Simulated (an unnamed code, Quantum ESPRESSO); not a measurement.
# LaP (invented, zincblende type): band edges in two programs, part 2 of 4

Aim: do two plane-wave programs agree on the gap, masses and deformation potentials of LaP (invented, zincblende type)?

Quantum ESPRESSO 7.5 and the unnamed code; DFT PBE, scalar-relativistic, plane waves, SSSP efficiency pseudopotentials (the session's first sound run).

So far. Step 2 (Ground state, Quantum ESPRESSO): At this level the gap is 1.55 eV on the k-mesh of the self-consistent run, which can miss the band edges.

### Step 3. Bands over the whole zone, Quantum ESPRESSO

A mesh of 18×18×18 points at fixed density shows where the extrema lie and feeds the interpolation.

nscf.in

```
&control
  verbosity = 'high'
   calculation = 'nscf'
   prefix = 'x'
   outdir = './tmp'
   pseudo_dir = './pseudo'
/
&system
  nbnd = 16
   ibrav = 0
   nat = 2
   ntyp = 2
   ecutwfc = 45.0
   ecutrho = 360.0
   occupations = 'fixed'
/
&electrons
  diago_full_acc = .true.
  diago_thr_init = 1.0d-9
   conv_thr = 1.0d-12
   mixing_beta = 0.7
   electron_maxstep = 100
/
ATOMIC_SPECIES
 La    138.9055  La.upf
 P      30.9738  P.upf
CELL_PARAMETERS angstrom
     0.000000000    3.314204307    3.314204307
     3.314204307    0.000000000    3.314204307
     3.314204307    3.314204307    0.000000000
ATOMIC_POSITIONS crystal
 La     0.000000000   0.000000000   0.000000000
 P      0.250000000   0.250000000   0.250000000
K_POINTS automatic
 18 18 18 0 0 0
```

Command:

```bash
$ OMP_NUM_THREADS=1 mpirun -n 4 pw.x -nk 4 -in nscf.in > nscf.out
```

Output:

```text
[banner, memory and clock lines left out]
Program PWSCF v.7.5

     file La.upf: wavefunction(s)  6S 0P 5D 0D 4F 0F renormalized

     Atomic positions and unit cell read from directory:
     ./tmp/x.save/

     Message from routine setup:
     using ibrav=0 with symmetry is DISCOURAGED, use correct ibrav instead

     G-vector sticks info

     bravais-lattice index     =            0
     lattice parameter (alat)  =       8.8571  a.u.
     unit-cell volume          =     491.3200 (a.u.)^3
     number of atoms/cell      =            2
     number of atomic types    =            2
     number of electrons       =        16.00
     number of Kohn-Sham states=           16
     kinetic-energy cutoff     =      45.0000  Ry
     charge density cutoff     =     360.0000  Ry
     Exchange-correlation= PBE
                           (   1   4   3   4   0   0   0)

     celldm(1)=   8.857133  celldm(2)=   0.000000  celldm(3)=   0.000000
     celldm(4)=   0.000000  celldm(5)=   0.000000  celldm(6)=   0.000000

     crystal axes: (cart. coord. in units of alat)
               a(1) = (   0.000000   0.707107   0.707107 )
               a(2) = (   0.707107   0.000000   0.707107 )
               a(3) = (   0.707107   0.707107   0.000000 )

     reciprocal axes: (cart. coord. in units 2 pi/alat)
               b(1) = ( -0.707107  0.707107  0.707107 )
               b(2) = (  0.707107 -0.707107  0.707107 )
               b(3) = (  0.707107  0.707107 -0.707107 )

     PseudoPot. # 1 for La read from file:
     ./pseudo/La.upf
     Pseudo is Projector augmented-wave + core cor, Zval = 11.0
     Shape of augmentation charge: BESSEL
     Using radial grid of 1101 points,  8 beta functions with:
                l(1) =   0
                l(2) =   0
                l(3) =   1
                l(4) =   1
                l(5) =   2
                l(6) =   2
                l(7) =   3
                l(8) =   3
     Q(r) pseudized with 0 coefficients

     PseudoPot. # 2 for P  read from file:
     ./pseudo/P.upf
     Pseudo is Ultrasoft + core correction, Zval =  5.0
     Using radial grid of 1147 points,  6 beta functions with:
                l(1) =   0
                l(2) =   0
                l(3) =   1
                l(4) =   1
                l(5) =   2
                l(6) =   2
     Q(r) pseudized with 0 coefficients

     atomic species   valence    mass     pseudopotential
     La               11.00   138.90550     La( 1.00)
     P                 5.00    30.97380     P ( 1.00)

     24 Sym. Ops. (no inversion) found

   Cartesian axes

     site n.     atom                  positions (alat units)
         1        La     tau(   1) = (   0.0000000   0.0000000   0.0000000  )
         2        P      tau(   2) = (   0.3535534   0.3535534   0.3535534  )

   Crystallographic axes

     site n.     atom                  positions (cryst. coord.)
         1        La     tau(   1) = (  0.0000000  0.0000000  0.0000000  )
         2        P      tau(   2) = (  0.2500000  0.2500000  0.2500000  )

     number of k points=   195
                       cart. coord. in units 2pi/alat
        k(    1) = (   0.0000000   0.0000000   0.0000000), wk =   0.0003429
        k(    2) = (   0.0392837   0.0392837  -0.0392837), wk =   0.0027435
        k(    3) = (   0.0785674   0.0785674  -0.0785674), wk =   0.0027435
        k(    4) = (   0.1178511   0.1178511  -0.1178511), wk =   0.0027435
        k(    5) = (   0.1571348   0.1571348  -0.1571348), wk =   0.0027435
        k(    6) = (   0.1964186   0.1964186  -0.1964186), wk =   0.0027435
        [...]

                       cryst. coord.
        k(    1) = (   0.0000000   0.0000000   0.0000000), wk =   0.0003429
        k(    2) = (  -0.0000000  -0.0000000   0.0555556), wk =   0.0027435
        k(    3) = (  -0.0000000  -0.0000000   0.1111111), wk =   0.0027435
        k(    4) = (   0.0000000   0.0000000   0.1666667), wk =   0.0027435
        k(    5) = (  -0.0000000  -0.0000000   0.2222222), wk =   0.0027435
        k(    6) = (  -0.0000000  -0.0000000   0.2777778), wk =   0.0027435
        [...]

     Dense  grid:    56833 G-vectors     FFT dimensions: (  54,  54,  54)

     Smooth grid:    19987 G-vectors     FFT dimensions: (  40,  40,  40)

     The potential is recalculated from file :
     ./tmp/x.save/charge-density

     negative rho (up, down):  8.813E-05 0.000E+00
     Starting wfcs are   36 randomized atomic wfcs
     Checking if some PAW data can be deallocated...
       PAW data deallocated on    2 nodes for type:  1

     Band Structure Calculation
     Davidson diagonalization with overlap

     Computing kpt #:     1  of    49 on this pool

     Computing kpt #:     2  of    49 on this pool

     Computing kpt #:     3  of    49 on this pool

     Computing kpt #:     4  of    49 on this pool

     Computing kpt #:     5  of    49 on this pool

     Computing kpt #:     6  of    49 on this pool

     Computing kpt #:     7  of    49 on this pool

     Computing kpt #:     8  of    49 on this pool

     Computing kpt #:     9  of    49 on this pool

     Computing kpt #:    10  of    49 on this pool

     Computing kpt #:    11  of    49 on this pool
     c_bands:  2 eigenvalues not converged

     Computing kpt #:    12  of    49 on this pool

     Computing kpt #:    13  of    49 on this pool

     Computing kpt #:    14  of    49 on this pool

     Computing kpt #:    15  of    49 on this pool

     Computing kpt #:    16  of    49 on this pool

[...]
c_bands:  1 eigenvalues not converged

[...]
Computing kpt #:    42  of    49 on this pool

     Computing kpt #:    43  of    49 on this pool

     Computing kpt #:    44  of    49 on this pool

     Computing kpt #:    45  of    49 on this pool

     Computing kpt #:    46  of    49 on this pool

     Computing kpt #:    47  of    49 on this pool

     Computing kpt #:    48  of    49 on this pool

     Computing kpt #:    49  of    49 on this pool

     ethr =  1.00E-09,  avg # of iterations = 74.2

     End of band structure calculation

          k = 0.0000 0.0000 0.0000 (  2445 PWs)   bands (ev):

   -26.1760  -9.8301  -9.8301  -9.8301  -2.6973   4.4589   4.4589   4.4589
     7.4555   8.5536   8.5536   8.5536   8.7389   8.7389   8.7389   8.7502

          k = 0.0393 0.0393-0.0393 (  2517 PWs)   bands (ev):

   -26.1755  -9.8399  -9.8312  -9.8312  -2.6784   4.4336   4.4727   4.4727
     7.5173   8.5277   8.5277   8.5505   8.6967   8.6967   8.7390   8.8031

          k = 0.0786 0.0786-0.0786 (  2532 PWs)   bands (ev):

   -26.1742  -9.8680  -9.8344  -9.8344  -2.6246   4.3734   4.5121   4.5121
     7.6755   8.4608   8.4608   8.5422   8.6749   8.6749   8.7395   8.8563

          k = 0.1179 0.1179-0.1179 (  2535 PWs)   bands (ev):

   -26.1723  -9.9103  -9.8393  -9.8393  -2.5443   4.3132   4.5709   4.5709
     7.8658   8.3859   8.3859   8.5310   8.6685   8.6685   8.7404   8.9042

     [... levels at further points cut ...]
          k =-0.7071 0.3143-0.0000 (  2500 PWs)   bands (ev):

   -26.1563 -10.1047  -9.9669  -9.9230  -1.9383   4.4589   4.8199   5.6828
     7.2082   8.2399   8.4482   8.5417   8.6191   8.7160   8.8131   8.8839

     highest occupied, lowest unoccupied level (ev):     5.6828    7.2063

     XML data file, pseudopotentials, collected wavefunctions
```

Numbers from this step:

- gap on the band mesh: 1.523 eV

### Step 4. Effective masses, Quantum ESPRESSO

Central differences along 13 directions give the curvature at each extremum. Two step lengths are used, which the caption names.

bands.in, as its differences from nscf.in of step 3:

```diff
@@ -2,3 +2,3 @@
   verbosity = 'high'
-   calculation = 'nscf'
+   calculation = 'bands'
    prefix = 'x'
@@ -33,3 +33,12 @@
  P      0.250000000   0.250000000   0.250000000
-K_POINTS automatic
- 18 18 18 0 0 0
+K_POINTS crystal
+ 212
+   0.000000000  0.386233330 -0.386233330 1
+   0.000000000  0.407332210 -0.365134450 1
+   0.021098880  0.386233330 -0.365134450 1
+   0.021098880  0.407332210 -0.386233330 1
+   0.014919161  0.401152491 -0.356395008 1
+  -0.014919161  0.401152491 -0.386233330 1
+   0.014919161  0.416071652 -0.371314169 1
+  -0.014919161  0.386233330 -0.371314169 1
+      [... 204 more points cut here ...]
```

Command:

```bash
$ OMP_NUM_THREADS=1 mpirun -n 4 pw.x -nk 4 -in bands.in > bands.out
```

Output:

```text
[banner, memory and clock lines left out]
Program PWSCF v.7.5

     file La.upf: wavefunction(s)  6S 0P 5D 0D 4F 0F renormalized

     Atomic positions and unit cell read from directory:
     ./tmp/x.save/

     Message from routine setup:
     using ibrav=0 with symmetry is DISCOURAGED, use correct ibrav instead

     G-vector sticks info

     bravais-lattice index     =            0
     lattice parameter (alat)  =       8.8571  a.u.
     unit-cell volume          =     491.3200 (a.u.)^3
     number of atoms/cell      =            2
     number of atomic types    =            2
     number of electrons       =        16.00
     number of Kohn-Sham states=           16
     kinetic-energy cutoff     =      45.0000  Ry
     charge density cutoff     =     360.0000  Ry
     Exchange-correlation= PBE
                           (   1   4   3   4   0   0   0)

     celldm(1)=   8.857133  celldm(2)=   0.000000  celldm(3)=   0.000000
     celldm(4)=   0.000000  celldm(5)=   0.000000  celldm(6)=   0.000000

     crystal axes: (cart. coord. in units of alat)
               a(1) = (   0.000000   0.707107   0.707107 )
               a(2) = (   0.707107   0.000000   0.707107 )
               a(3) = (   0.707107   0.707107   0.000000 )

     reciprocal axes: (cart. coord. in units 2 pi/alat)
               b(1) = ( -0.707107  0.707107  0.707107 )
               b(2) = (  0.707107 -0.707107  0.707107 )
               b(3) = (  0.707107  0.707107 -0.707107 )

     PseudoPot. # 1 for La read from file:
     ./pseudo/La.upf
     Pseudo is Projector augmented-wave + core cor, Zval = 11.0
     Shape of augmentation charge: BESSEL
     Using radial grid of 1101 points,  8 beta functions with:
                l(1) =   0
                l(2) =   0
                l(3) =   1
                l(4) =   1
                l(5) =   2
                l(6) =   2
                l(7) =   3
                l(8) =   3
     Q(r) pseudized with 0 coefficients

     PseudoPot. # 2 for P  read from file:
     ./pseudo/P.upf
     Pseudo is Ultrasoft + core correction, Zval =  5.0
     Using radial grid of 1147 points,  6 beta functions with:
                l(1) =   0
                l(2) =   0
                l(3) =   1
                l(4) =   1
                l(5) =   2
                l(6) =   2
     Q(r) pseudized with 0 coefficients

     atomic species   valence    mass     pseudopotential
     La               11.00   138.90550     La( 1.00)
     P                 5.00    30.97380     P ( 1.00)

     24 Sym. Ops. (no inversion) found

   Cartesian axes

     site n.     atom                  positions (alat units)
         1        La     tau(   1) = (   0.0000000   0.0000000   0.0000000  )
         2        P      tau(   2) = (   0.3535534   0.3535534   0.3535534  )

   Crystallographic axes

     site n.     atom                  positions (cryst. coord.)
         1        La     tau(   1) = (  0.0000000  0.0000000  0.0000000  )
         2        P      tau(   2) = (  0.2500000  0.2500000  0.2500000  )

     number of k points=   212
                       cart. coord. in units 2pi/alat
        k(    1) = (  -0.0000000  -0.5462164   0.5462164), wk =   0.0094340
        k(    2) = (   0.0298383  -0.5462164   0.5462164), wk =   0.0094340
        k(    3) = (  -0.0000000  -0.5163781   0.5462164), wk =   0.0094340
        k(    4) = (  -0.0000000  -0.5462164   0.5760547), wk =   0.0094340
        k(    5) = (   0.0210989  -0.5251175   0.5462164), wk =   0.0094340
        k(    6) = (   0.0210989  -0.5673153   0.5462164), wk =   0.0094340
        [...]

                       cryst. coord.
        k(    1) = (   0.0000000   0.3862333  -0.3862333), wk =   0.0094340
        k(    2) = (   0.0000000   0.4073322  -0.3651344), wk =   0.0094340
        k(    3) = (   0.0210989   0.3862333  -0.3651344), wk =   0.0094340
        k(    4) = (   0.0210989   0.4073322  -0.3862333), wk =   0.0094340
        k(    5) = (   0.0149192   0.4011525  -0.3563950), wk =   0.0094340
        k(    6) = (  -0.0149192   0.4011525  -0.3862333), wk =   0.0094340
        [...]

     Dense  grid:    56833 G-vectors     FFT dimensions: (  54,  54,  54)

     Smooth grid:    19987 G-vectors     FFT dimensions: (  40,  40,  40)

     The potential is recalculated from file :
     ./tmp/x.save/charge-density

     negative rho (up, down):  8.813E-05 0.000E+00
     Starting wfcs are   36 randomized atomic wfcs
     Checking if some PAW data can be deallocated...
       PAW data deallocated on    2 nodes for type:  1

     Band Structure Calculation
     Davidson diagonalization with overlap

     Computing kpt #:     1  of    53 on this pool

     Computing kpt #:     2  of    53 on this pool

     Computing kpt #:     3  of    53 on this pool

     Computing kpt #:     4  of    53 on this pool

     Computing kpt #:     5  of    53 on this pool

     Computing kpt #:     6  of    53 on this pool

     Computing kpt #:     7  of    53 on this pool

     Computing kpt #:     8  of    53 on this pool

     Computing kpt #:     9  of    53 on this pool

     Computing kpt #:    10  of    53 on this pool

     Computing kpt #:    11  of    53 on this pool

     Computing kpt #:    12  of    53 on this pool

     Computing kpt #:    13  of    53 on this pool

     Computing kpt #:    14  of    53 on this pool

     Computing kpt #:    15  of    53 on this pool

     Computing kpt #:    16  of    53 on this pool

[...]
Computing kpt #:    46  of    53 on this pool

     Computing kpt #:    47  of    53 on this pool

     Computing kpt #:    48  of    53 on this pool

     Computing kpt #:    49  of    53 on this pool

     Computing kpt #:    50  of    53 on this pool

     Computing kpt #:    51  of    53 on this pool

     Computing kpt #:    52  of    53 on this pool

     Computing kpt #:    53  of    53 on this pool

     ethr =  1.00E-09,  avg # of iterations = 93.0

     End of band structure calculation

          k =-0.0000-0.5462 0.5462 (  2504 PWs)   bands (ev):

   -26.1566 -10.1175  -9.9620  -9.9064  -1.9531   4.1366   5.3773   5.4525
     7.2060   8.3600   8.4059   8.5653   8.6145   8.7232   8.8025   8.8439

          k = 0.0298-0.5462 0.5462 (  2507 PWs)   bands (ev):

   -26.1567 -10.1171  -9.9610  -9.9061  -1.9554   4.1372   5.3696   5.4462
     7.2181   8.3570   8.4077   8.5653   8.6150   8.7230   8.8019   8.8442

          k =-0.0000-0.5164 0.5462 (  2506 PWs)   bands (ev):

   -26.1567 -10.1130  -9.9663  -9.9041  -1.9565   4.1961   5.2968   5.4374
     7.2110   8.3676   8.3984   8.5628   8.6205   8.7190   8.8030   8.8521

          k =-0.0000-0.5462 0.5761 (  2506 PWs)   bands (ev):

   -26.1565 -10.1216  -9.9570  -9.9092  -1.9501   4.0860   5.4023   5.5101
     7.2106   8.3398   8.4208   8.5662   8.6088   8.7272   8.8024   8.8371

     [... levels at further points cut ...]
          k =-0.6727 0.3100-0.0345 (  2497 PWs)   bands (ev):

   -26.1564 -10.1044  -9.9670  -9.9203  -1.9426   4.4483   4.8316   5.6619
     7.2211   8.2448   8.4498   8.5422   8.6202   8.7152   8.8118   8.8837

     XML data file, pseudopotentials, collected wavefunctions
```

Numbers from this step:

```yaml
gap: 1.522 eV
least_direct_gap_at_the_extrema: 1.522 eV
```

Principal masses from central differences at 0.008 and 0.03 1/Å; none where several bands meet, where no mass tensor could be fitted or where the gap at the point is too small for a parabola; 0.04 and 0.08 1/Å away from Γ, extrapolated to zero step, since the plane-wave count jumps with k; further search points (duplicates, points on the flank of a listed extremum, points without a mass tensor) are left out. Band extrema:

```csv
band,point,k1,k2,k3,valleys in the zone,degeneracy,E - E_VBM (eV),direct gap there (eV),m1 (m_e),m2 (m_e),m3 (m_e),DOS mass of one valley (m_e),conductivity mass (m_e),non-parabolicity (1/eV)
conduction,"(0,0.39,0.61)",0,0.3862,-0.3862,12,1,1.523,1.753,0.498,0.694,5.91,1.27,0.829,-
conduction,W,0.25,-0.5,-0.25,6,1,1.522,1.522,1.34,1.34,3.64,1.87,1.7,-
valence,"(0.24,-0.5,-0.26)",0.2436,-0.5,-0.2564,12,1,0,1.522,0.783,0.791,51,3.16,1.17,-
```

Cartesian directions of the cell. Directional masses, by row:

```
      band              point  branch from the edge  offset from the edge (eV)  m along 100 (m_e)  m along 010 (m_e)  m along 001 (m_e)  m along 110 (m_e)  m along 101 (m_e)  m along 011 (m_e)  m along 111 (m_e)
conduction      (0,0.39,0.61)                     1                          0              0.498               1.24               1.24              0.711              0.711               5.91               1.28
conduction                  W                     1                          0               1.34               3.64               1.34               1.96               1.34               1.96                1.7
   valence  (0.24,-0.5,-0.26)                     1                          0              0.791               50.3              0.783               1.56              0.787               1.54               1.17
```

The refined gap is 1.522 eV, 26 meV under the value on the ground-state mesh, which misses an extremum. Spin–orbit coupling is left out, and with these heavy atoms it can move the edges and change the masses.

(Part 2 of 4 ends here.)

[Launcher and loader lines and one remark on files are left out of these logs.]

[Logs are printed without paths, hosts, clocks, repeated set-up lines and the standing remarks that a program may print on its own settings, such as how far it seeks lower states.]

[Hosts, paths, dates, database ids (printed as entryN), source tags and the programs' standing remarks are cut or masked in the printed files.]
